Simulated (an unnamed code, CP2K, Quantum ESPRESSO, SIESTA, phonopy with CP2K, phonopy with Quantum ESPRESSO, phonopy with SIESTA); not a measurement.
## SnTe2 (P-6m2): frozen phonons in the unit cell

Aim: the zone-centre modes of SnTe2 (P-6m2) from the forces on displaced atoms, in more than one program.

Program: the unnamed code. Level of theory: DFT LDA, scalar-relativistic, plane waves, PAW (first level). Results are calculated unless marked as measured.

## Step 1: The structure

The cell holds 3 atoms: 1 Sn and 2 Te. Its edges and angles: a = 4.030 Å, b = 4.030 Å, c = 20.000 Å, α = 90.0°, β = 90.0°, γ = 120.0°. Vacuum lies along c.

## Step 2: A probe with smearing

A cheap run with smearing and empty bands tells whether the crystal has a gap, which sets the smearing width and the k meshes later on.

The input, input.yaml:

```yaml
crystal:
  lattice:
    - [4.03, 0.0, 0.0]
    - [-2.015, 3.49008, 0.0]
    - [0.0, 0.0, 20.0]
  atoms:
    - { symbol: Sn, position: [0.333333, 0.666667, 0.5] }
    - { symbol: Te, position: [0.666667, 0.333333, 0.59] }
    - { symbol: Te, position: [0.666667, 0.333333, 0.41] }
  periodic: [true, true, false]
kpoints:
  mp_grid: { grid: [6, 6, 1] }
hamiltonian:
  xc: lda
scf:
  occupations: { method: gaussian, width: 0.1 }
output:
  forces: true
  stress: true
  eigenvalues: true
```

On the command line:

```console
$ dft run input.yaml --threads 2 --pin off --max-ram 5120MiB --backend cpu --events-out ev --progress --plain --runs-dir out
```

Numbers of over 12 decimals in the logs are rounded to 6 here.

Output:

```text
Warning: crystal.periodic: the lattice vector that does not repeat stood 0.000° off the slab's normal, 20.000 Å along it as the deck builds it. The run solves the slab on a vector along the normal, 31.000 Å long, with every atom where it was (on the deck's vector they left 16.40 Å outside them, and the widest stretch free of ions among them is 1.80 Å). A fractional position that the run reports is one of the run's ce [...]
Warning: the atoms were moved onto the symmetric positions of the space group found under crystal.symmetry.tolerance 1.0e-5 (fractional; no operation is sought that the atoms, as they stand in a round, miss by more than twice it, and no atom is moved by as much as it), and the run uses the moved positions. Before a round's move an operation carried an atom to 5.37e-6 Å from where it should land, the largest such dist [...]
[...]
E_closure    = 0.000000  (closes the sum)
  Σ components = -19533.131041   (vs F -19533.131041, Δ=0.00e0)
--- Forces (eV/Å), atoms counted from 1 ---
  atom   1  Sn     0.00000000     0.00000000     0.00000000
  atom   2  Te    -0.00000000    -0.00000000     0.82398689
  atom   3  Te     0.00000000    -0.00000000    -0.82398689
  max |Σ_I F_I| component: 1.50e-17 eV/Å
--- 2D stress c σ (N/m, compression-positive) ---
       -1.039013       0.000000       0.000000
        0.000000      -1.039013       0.000000
        0.000000       0.000000       0.000000
  P = ½ c Tr σ = -1.0390 N/m
--- Band table (eV; the first three rows and the last of 7) ---
  k-point 0: bands = [... 19 lower, -6.2668, -6.2668, -5.2473, -5.1368, -5.1368, -2.5192, -2.5192, -2.1585, ... 1 higher]
  k-point 1: bands = [... 19 lower, -7.2086, -6.7981, -6.3360, -5.3920, -4.5054, -2.7404, -1.8957, -1.3103, ... 1 higher]
  k-point 2: bands = [... 19 lower, -8.7649, -7.5397, -6.0920, -5.8240, -5.4549, -3.0991, -1.9237, -1.3733, ... 1 higher]
  k-point 6: bands = [... 19 lower, -9.2076, -8.6447, -7.8205, -5.4876, -5.1188, -3.4813, -0.8297, -0.1293, ... 1 higher]
[key lines of the parts left out:]
SCF converged after 6 iterations
Free energy (F): -19533.131041 eV
Fermi energy:    -5.432911 eV
```

It took 2.4 s on 2 threads of Intel Xeon 6975P-C (Granite Rapids), shared host; peak memory 0.58 GiB.

Numbers from this step:

```
gap on the k-mesh : 0 eV
area per atom     : 4.688 Å²
```

No gap opens on this mesh, so smearing is kept.

## Step 3: Rough relaxation

The start is far from rest, so a first relaxation with loose thresholds takes it most of the way.

Edit input.yaml of step 2 so:

```diff
@@ -20 +20,6 @@
   eigenvalues: true
+relax:
+  adjacent_minimum: "off"
+  f_tol: 0.05
+  max_steps: 80
+  cell: { stress_2d_tol: 0.02 }
```

Output:

```text
[...]
Crystal: 3 atoms, lattice volume = 436.016 Å³
Basis set: ecut = 420 eV, 8563 PW (Γ)
Bands: 28, of which v1, the nominal top of the filled ones, is band 23 counted from 1 (22 counted from 0)
Symmetry: 12 space group operations
[...]
k-points: 7 of 36 (time reversal used)
[...]
SCF iter   1: F=—  HF=-19533.138467 eV  |F-HF|=—  |Δ(HF+E_count)|=         —  Δρ=2.75e-3  dr2=2.95e-2  ethr=1.77e-3  ⟨swp⟩=15.7  Hψ=1451  notcnv=0
[...]
SCF iter   6: F=-19533.131041 eV  HF=-19533.131041 eV  |F-HF|=1.07e-8  |Δ(HF+E_count)|=   8.53e-8  Δρ=3.38e-6  dr2=6.75e-8  ethr=2.17e-10  ⟨swp⟩=13.3  Hψ=1322  notcnv=0
SCF 1 converged in 6 iterations: F = -19533.131041 eV  dr2 = 6.75e-8
[...]
k-point 0: bands = [... 19 lower, -4.6699, -3.9054, -3.9054, -3.4756, -3.4756, -1.0494 (-1.0499°), -0.3205, -0.3205, ... 1 higher]
  k-point 1: bands = [... 19 lower, -6.4106, -5.5367, -4.6154, -4.1137, -3.9408, -1.9828, -0.5263 (-0.5270°), -0.2023, ... 1 higher]
  k-point 2: bands = [... 19 lower, -8.5264, -6.8407, -5.5821, -5.3051, -4.6705, -3.0239, -1.2614, -0.6635, ... 1 higher]
  k-point 6: bands = [... 19 lower, -8.9750, -8.1845, -7.9567, -5.9120, -5.7896, -4.5290, -1.4883, -0.9755, ... 1 higher]
  ° read free of the cell's end (the report's vacuum.weakly_bound_levels)
--- Relaxed structure (9 steps of the walk, 7 accepted, 2 SCFs on fresh bases) ---
  F+E_penalty+E_count = -19533.50343826 eV   max|allowed force component| = 1.908e-3 eV/Å   (the final SCF, on the basis selected at the relaxed cell)
  cell:  # Å, volume = 354.4828 Å³
    - [3.633719, 0.0, 0.0]
    - [-1.816860, 3.146893, 0.0]
    - [0.0, 0.0, 31.0]
  atoms:
    - { symbol: Sn, position: [0.333333, 0.666667, 0.322581] }
    - { symbol: Te, position: [0.666667, 0.333333, 0.392860] }
    - { symbol: Te, position: [0.666667, 0.333333, 0.252302] }
[key lines of the parts left out:]
SCF converged after 7 iterations
Free energy (F): -19533.503438 eV
Fermi energy:    -4.943002 eV
P = ½ c Tr σ = -0.0166 N/m
```

It took 31 s on 2 threads; peak memory 0.66 GiB; 59 s of CPU time.

Relaxation path:

| step | energy less that of the first step (eV) | largest force component (eV/Å) | volume (Å³) |
| --- | --- | --- | --- |
| 1 | 0.0000 | 0.8240 | 436.02 |
| 2 | -0.0984 | 0.2081 | 420.78 |
| 3 | -0.2013 | 0.0267 | 398.68 |
| 4 | -0.3639 | 0.2521 | 359.04 |
| 5 | -0.2427 | 0.1330 | 322.27 |
| 6 | -0.3578 | 0.2514 | 348.62 |
| 7 | -0.3747 | 0.0457 | 353.92 |
| 8 | -0.3750 | 0.0026 | 354.64 |
| 9* | -0.3724 | 0.0018 | 354.64 |
| 10 | -0.3724 | 0.0019 | 354.48 |
| 11* | -0.3724 | 0.0019 | 354.48 |

Relaxation steps marked * repeat the geometry before them on a plane-wave basis chosen anew for their cell, so energy and pressure can jump there. Relaxation steps 5, 6 were tried and not accepted.

Forces are held to the 12 operations that the run works with; a distortion that breaks them can't arise in this run.

| cell as run | before | after | change |
| --- | --- | --- | --- |
| a (Å) | 4.030 | 3.634 | -9.8 % |
| b (Å) | 4.030 | 3.634 | -9.8 % |

The atoms that moved most (Å, along periodic axes as changes of fractional coordinates times the final cell, across vacuum about the mean position):

| atom | dx | dy | dz | length |
| --- | --- | --- | --- | --- |
| Te3 | 0.000 | 0.000 | -0.379 | 0.379 |
| Te2 | 0.000 | 0.000 | 0.379 | 0.379 |

The relaxed structure:

```cif
data_structure
_symmetry_space_group_name_H-M 'P 1'
_symmetry_Int_Tables_number 1
_cell_length_a 3.6337
_cell_length_b 3.6337
_cell_length_c 31.0000
_cell_angle_alpha 90.000
_cell_angle_beta 90.000
_cell_angle_gamma 120.000
_cell_volume 354.48
loop_
_atom_site_label
_atom_site_type_symbol
_atom_site_fract_x
_atom_site_fract_y
_atom_site_fract_z
_atom_site_occupancy
Sn1 Sn 0.33333 0.66667 0.32258 1
Te2 Te 0.66667 0.33333 0.39286 1
Te3 Te 0.66667 0.33333 0.25230 1
```

Numbers from this step:

```
area per atom : 3.812 Å²
```

## Step 4: Relaxing the cell and atoms

Harmonic phonons need atoms free of forces, and the cell at zero pressure is wanted, so the reference level first brings cell and atoms to rest.

input.yaml, the sections that differ from step 3:

```yaml
crystal:
  lattice:
    - [3.6337194735, 0.0, 0.0]
    - [-1.8168597367, 3.1468933743, 0.0]
    - [0.0, 0.0, 31.0]
  atoms:
    - { symbol: Sn, position: [0.3333333333, 0.6666666667, 0.3225806452] }
    - { symbol: Te, position: [0.6666666667, 0.3333333333, 0.3928595931] }
    - { symbol: Te, position: [0.6666666667, 0.3333333333, 0.2523016972] }
  periodic: [true, true, false]
kpoints:
  mp_grid: { grid: [15, 15, 1] }
relax:
  adjacent_minimum: "off"
  f_tol: 0.005
  max_steps: 80
  cell: { stress_2d_tol: 0.02 }
# hamiltonian, scf, output: as in step 3
```

Output:

```text
[...]
Crystal: 3 atoms, lattice volume = 371.802 Å³
Basis set: ecut = 420 eV, 7153 PW (Γ)
Bands: 28, of which v1, the nominal top of the filled ones, is band 23 counted from 1 (22 counted from 0)
Symmetry: 12 space group operations
[...]
k-points: 27 of 225 (time reversal used)
[...]
SCF iter   1: F=—  HF=-19533.433133 eV  |F-HF|=—  |Δ(HF+E_count)|=         —  Δρ=2.85e-3  dr2=1.56e-2  ethr=1.77e-3  ⟨swp⟩=16.1  Hψ=5609  notcnv=0
[...]
SCF iter   8: F=-19533.427414 eV  HF=-19533.427414 eV  |F-HF|=4.62e-10  |Δ(HF+E_count)|=   1.93e-9  Δρ=2.04e-7  dr2=1.44e-10  ethr=6.04e-12  ⟨swp⟩=2.9  Hψ=2728  notcnv=0
SCF 1 converged in 8 iterations: F = -19533.427414 eV  dr2 = 1.44e-10
[...]
relax step   1: F+E_penalty+E_count = -19533.42741372 eV  Δ(F+E_penalty+E_count) = +0.000e0 eV  max|allowed force component| = 1.600e-1 eV/Å  Δτ_max = 0.0000 Å  P = +0.450 N/m  Ω = 371.802 Å³  fix = [c, alpha, beta]  reactions: c +0.000 N/m  (8 SCF iters, dr2 threshold 1.00e-7 eV, accepted)
[...]
relax step   2: F+E_penalty+E_count = -19533.44237460 eV  Δ(F+E_penalty+E_count) = -1.496e-2 eV  max|allowed force component| = 8.925e-2 eV/Å  Δτ_max = 0.0686 Å  P = +0.680 N/m  Ω = 377.400 Å³  energy of the carried Pulay correction = -3.339e-4 eV  fix = [c, alpha, beta]  reactions: c +0.000 N/m  (5 SCF iters, dr2 threshold 3.00e-7 eV, accepted)
[...]
relax step   4: F+E_penalty+E_count = -19533.44588940 eV  Δ(F+E_penalty+E_count) = -8.152e-5 eV  max|allowed force component| = 6.607e-3 eV/Å  Δτ_max = 0.0028 Å  P = -0.004 N/m  Ω = 382.887 Å³  energy of the carried Pulay correction = -6.533e-4 eV  fix = [c, alpha, beta]  reactions: c -0.000 N/m  (5 SCF iters, dr2 threshold 2.50e-8 eV, accepted)
[...]
relax step   6: F+E_penalty+E_count = -19533.44659724 eV  Δ(F+E_penalty+E_count) = -6.872e-4 eV  max|allowed force component| = 2.365e-3 eV/Å  Δτ_max = 0.0000 Å  P = -0.002 N/m  Ω = 382.691 Å³  fix = [c, alpha, beta]  reactions: c -0.000 N/m  stress off target by 1.84e-3 N/m on what of the cell is left free  SCF on the basis re-selected at this cell (its energy is not comparable with the rows above)  (8 SCF iters)
basis re-selected at this cell: Δ(F+E_penalty+E_count) = -6.872e-4 eV, ΔP = +0.001 N/m vs the last step (what re-selecting the basis moved, of the pressure what is left beyond the Pulay correction that the steps carried, after the strain that the cell walked since its last selection, with what the two solves' SCF thresholds leave and, on support functions, any second-order correction that the steps lacked; it is no m [...]
SCF converged after 8 iterations
Free energy (F): -19533.446597 eV
[...]
Internal energy: -19533.437779 eV  (E = F + TS)
E sigma→0 (E₀):  -19533.442188 eV
Entropy (-TS):   -0.008819 eV (-2.940 meV/atom)
Fermi energy:    -5.101297 eV
[...]
--- Forces (eV/Å), atoms counted from 1 ---
  atom   1  Sn     0.00000000    -0.00000000    -0.00000000
  atom   2  Te    -0.00000000     0.00000000    -0.00236466
  atom   3  Te    -0.00000000     0.00000000     0.00236466
  max |Σ_I F_I| component: 2.15e-16 eV/Å
--- 2D stress c σ (N/m, compression-positive) ---
       -0.001837       0.000000       0.000000
        0.000000      -0.001837       0.000000
        0.000000       0.000000       0.000000
  P = ½ c Tr σ = -0.0018 N/m
--- Band table (eV; the first three rows and the last of 27) ---
  k-point 0: bands = [... 19 lower, -4.5074, -4.2760, -4.2760, -3.7657, -3.7657, -1.0449 (-1.0451°), -0.6795, -0.6795, ... 1 higher]
  k-point 1: bands = [... 19 lower, -5.1054, -4.4146, -4.2162, -4.0597, -3.8457, -1.0513 (-1.0513°), -0.8874 (-0.8878°), -0.6019, ... 1 higher]
  k-point 2: bands = [... 19 lower, -6.1193, -5.1860, -4.7561, -4.0575, -3.9620, -1.7599, -0.6193 (-0.6198°), -0.4777, ... 1 higher]
  k-point 26: bands = [... 19 lower, -9.0388, -8.2732, -7.9486, -5.7911, -5.7695, -4.3675, -1.3598, -0.7154, ... 1 higher]
  ° read free of the cell's end (the report's vacuum.weakly_bound_levels)
--- Relaxed structure (5 steps of the walk, 5 accepted, 1 SCFs on fresh bases) ---
[...]
cell:  # Å, volume = 382.6915 Å³
    - [3.686549, -2.928717703453624e-11, 0.0]
    - [-1.843274, 3.192645, 0.0]
    - [0.0, 0.0, 32.5145895458]
  atoms:
    - { symbol: Sn, position: [0.333333, 0.666667, 0.307554] }
    - { symbol: Te, position: [0.666667, 0.333333, 0.372613] }
    - { symbol: Te, position: [0.666667, 0.333333, 0.242496] }
```

Wall time 52 s (2 threads); peak memory 0.75 GiB.

Step by step:

| step | energy less that of the first step (eV) | largest force component (eV/Å) | volume (Å³) |
| --- | --- | --- | --- |
| 1 | 0.0000 | 0.1600 | 371.80 |
| 2 | -0.0150 | 0.0893 | 377.40 |
| 3 | -0.0184 | 0.0067 | 381.29 |
| 4 | -0.0185 | 0.0066 | 382.89 |
| 5 | -0.0185 | 0.0022 | 382.69 |
| 6* | -0.0192 | 0.0024 | 382.69 |

Relaxation steps marked * repeat the geometry before them on a plane-wave basis chosen anew for their cell, so energy and pressure can jump there.

Forces are held to the 12 operations that the run works with; a distortion that breaks them can't arise in this run.

| cell as run | before | after | change |
| --- | --- | --- | --- |
| a (Å) | 3.634 | 3.687 | +1.5 % |
| b (Å) | 3.634 | 3.687 | +1.5 % |

The atoms that moved most (Å, along periodic axes as changes of fractional coordinates times the final cell, across vacuum about the mean position):

| atom | dx | dy | dz | length |
| --- | --- | --- | --- | --- |
| Te3 | 0.000 | 0.000 | 0.063 | 0.063 |
| Te2 | 0.000 | 0.000 | -0.063 | 0.063 |

Final coordinates:

```
Sn Te
1.0
     3.68655    0.00000    0.00000
    -1.84327    3.19264    0.00000
     0.00000    0.00000   32.51459
Sn Te
1 2
Direct
  0.33333 0.66667 0.30755
  0.66667 0.33333 0.37261
  0.66667 0.33333 0.24250
```

Numbers from this step:

| Property | Result |
| --- | --- |
| area per atom | 3.923 Å² |

## Step 5: Tight relaxation

Linear response wants forces and stress near zero, so the relaxation is tightened. Mesh or smearing change with it, which can move the cell a little.

The input, input.yaml:

```yaml
crystal:
  lattice:
    - [3.686548508, 0.0, 0.0]
    - [-1.843274254, 3.1926446602, 0.0]
    - [0.0, 0.0, 32.5145895458]
  atoms:
    - { symbol: Sn, position: [0.3333333333, 0.6666666667, 0.3075542438] }
    - { symbol: Te, position: [0.6666666667, 0.3333333333, 0.3726126838] }
    - { symbol: Te, position: [0.6666666667, 0.3333333333, 0.2424958038] }
  periodic: [true, true, false]
kpoints:
  mp_grid: { grid: [15, 15, 1] }
hamiltonian:
  xc: lda
scf:
  occupations: { method: methfessel_paxton, width: 0.15 }
output:
  forces: true
  stress: true
  eigenvalues: true
  write_density: true
  write_potential: true
  elf: true
  volumetric_format: npy
relax:
  adjacent_minimum: "off"
  f_tol: 0.001
  max_steps: 60
  cell: { stress_2d_tol: 0.002 }
```

Output:

```text
[...]
Crystal: 3 atoms, lattice volume = 382.691 Å³
Basis set: ecut = 420 eV, 7489 PW (Γ)
Bands: 28, of which v1, the nominal top of the filled ones, is band 23 counted from 1 (22 counted from 0)
Symmetry: 12 space group operations
[...]
k-points: 27 of 225 (time reversal used)
[...]
SCF iter   1: F=—  HF=-19533.448452 eV  |F-HF|=—  |Δ(HF+E_count)|=         —  Δρ=2.98e-3  dr2=2.00e-2  ethr=1.77e-3  ⟨swp⟩=14.9  Hψ=5420  notcnv=0
[...]
SCF iter   9: F=-19533.441750 eV  HF=-19533.441750 eV  |F-HF|=1.20e-10  |Δ(HF+E_count)|=  4.55e-10  S|Δr|=    0.00e0  Δρ=5.65e-8  dr2=6.21e-12  ethr=1.00e-12  ⟨swp⟩=7.4  Hψ=4539  notcnv=0
SCF 1 converged in 9 iterations: F = -19533.441750 eV  dr2 = 6.21e-12
[...]
relax step   1: F+E_penalty+E_count = -19533.44175034 eV  Δ(F+E_penalty+E_count) = +0.000e0 eV  max|allowed force component| = 4.406e-3 eV/Å  Δτ_max = 0.0000 Å  P = -0.015 N/m  Ω = 382.691 Å³  fix = [c, alpha, beta]  reactions: c +0.000 N/m  (9 SCF iters, dr2 threshold 1.00e-7 eV, accepted)
[...]
relax step   2: F+E_penalty+E_count = -19533.44175310 eV  Δ(F+E_penalty+E_count) = -2.754e-6 eV  max|allowed force component| = 4.073e-3 eV/Å  Δτ_max = 0.0014 Å  P = +0.006 N/m  Ω = 382.658 Å³  energy of the carried Pulay correction = +2.012e-6 eV  fix = [c, alpha, beta]  reactions: c +0.000 N/m  (5 SCF iters, dr2 threshold 1.21e-9 eV, accepted)
[...]
relax step   4: F+E_penalty+E_count = -19533.44175359 eV  Δ(F+E_penalty+E_count) = +3.259e-6 eV  max|allowed force component| = 3.640e-5 eV/Å  Δτ_max = 0.0000 Å  P = -0.001 N/m  Ω = 382.644 Å³  fix = [c, alpha, beta]  reactions: c +0.000 N/m  stress off target by 1.40e-3 N/m on what of the cell is left free  SCF on the basis re-selected at this cell (its energy is not comparable with the rows above)  (8 SCF iters)
[...]
WARN: The output density's exchange-correlation potential varies sharply where the density is thin. Do not read a vacuum level from v_tot or v_xc, or from such a field of the output density. On a cell that repeats whose density bears no net charge and no dipole along the vacuum's axis use v_es (v_loc + v_h of the components); under efield.dipole_correction with no amplitude use v_es + v_field, which holds any externa [...]
SCF converged after 8 iterations
Stability not checked: this state was not tested for a lower state beside it, because cold or Methfessel-Paxton smearing, or corrected tetrahedra, fill the levels in a way that the test cannot read (fill_not_monotonic; see scf.lower_state_search)
Free energy (F): -19533.441754 eV
[...]
Internal energy: -19533.442654 eV  (E = F + TS)
E sigma→0 (E₀):  -19533.441979 eV
Entropy (-TS):   0.000900 eV (0.300 meV/atom)
Fermi energy:    -5.105752 eV
[...]
--- Forces (eV/Å), atoms counted from 1 ---
  atom   1  Sn     0.00000000    -0.00000000    -0.00000000
  atom   2  Te     0.00000000     0.00000000     0.00003640
  atom   3  Te     0.00000000     0.00000000    -0.00003640
  max |Σ_I F_I| component: 2.52e-16 eV/Å
--- 2D stress c σ (N/m, compression-positive) ---
       -0.001397      -0.000000       0.000000
        0.000000      -0.001397       0.000000
        0.000000       0.000000       0.000000
  P = ½ c Tr σ = -0.0014 N/m
--- Band table (eV; the first three rows and the last of 27) ---
  k-point 0: bands = [... 19 lower, -4.5044, -4.2761, -4.2761, -3.7652, -3.7652, -1.0431 (-1.0433°), -0.6779, -0.6779, ... 1 higher]
  k-point 1: bands = [... 19 lower, -5.1048, -4.4148, -4.2158, -4.0575, -3.8452, -1.0497 (-1.0497°), -0.8858 (-0.8861°), -0.6001, ... 1 higher]
  k-point 2: bands = [... 19 lower, -6.1197, -5.1858, -4.7565, -4.0571, -3.9591, -1.7581, -0.6177 (-0.6182°), -0.4754, ... 1 higher]
  k-point 26: bands = [... 19 lower, -9.0399, -8.2733, -7.9489, -5.7901, -5.7671, -4.3653, -1.3568, -0.7105, ... 1 higher]
  ° read free of the cell's end (the report's vacuum.weakly_bound_levels)
--- Relaxed structure (3 steps of the walk, 3 accepted, 1 SCFs on fresh bases) ---
[...]
cell:  # Å, volume = 382.6440 Å³
    - [3.686320, 0, 0.0]
    - [-1.843160, 3.192446, 0.0]
    - [0.0, 0.0, 32.5145895458]
  atoms:
    - { symbol: Sn, position: [0.333333, 0.666667, 0.3075542438] }
    - { symbol: Te, position: [0.666667, 0.333333, 0.372592] }
    - { symbol: Te, position: [0.666667, 0.333333, 0.242516] }
```

Wall time 39 s (2 threads); peak memory 0.77 GiB.

Little changed from the start: no atom moved by 0.005 Å and no cell edge by 0.1 %.

[end of part 1 of 3]

[Host names and launcher messages were left out of these logs when they were recorded.]

[Logs are printed without paths, hosts, clocks, repeated set-up lines and the standing remarks that a program may print on its own settings, such as how far it seeks lower states.]

[Hosts, paths, dates, database ids (printed as entryN), source tags and the programs' standing remarks are cut or masked in the printed files.]

[This study's Quantum ESPRESSO runs used version 7.5.]
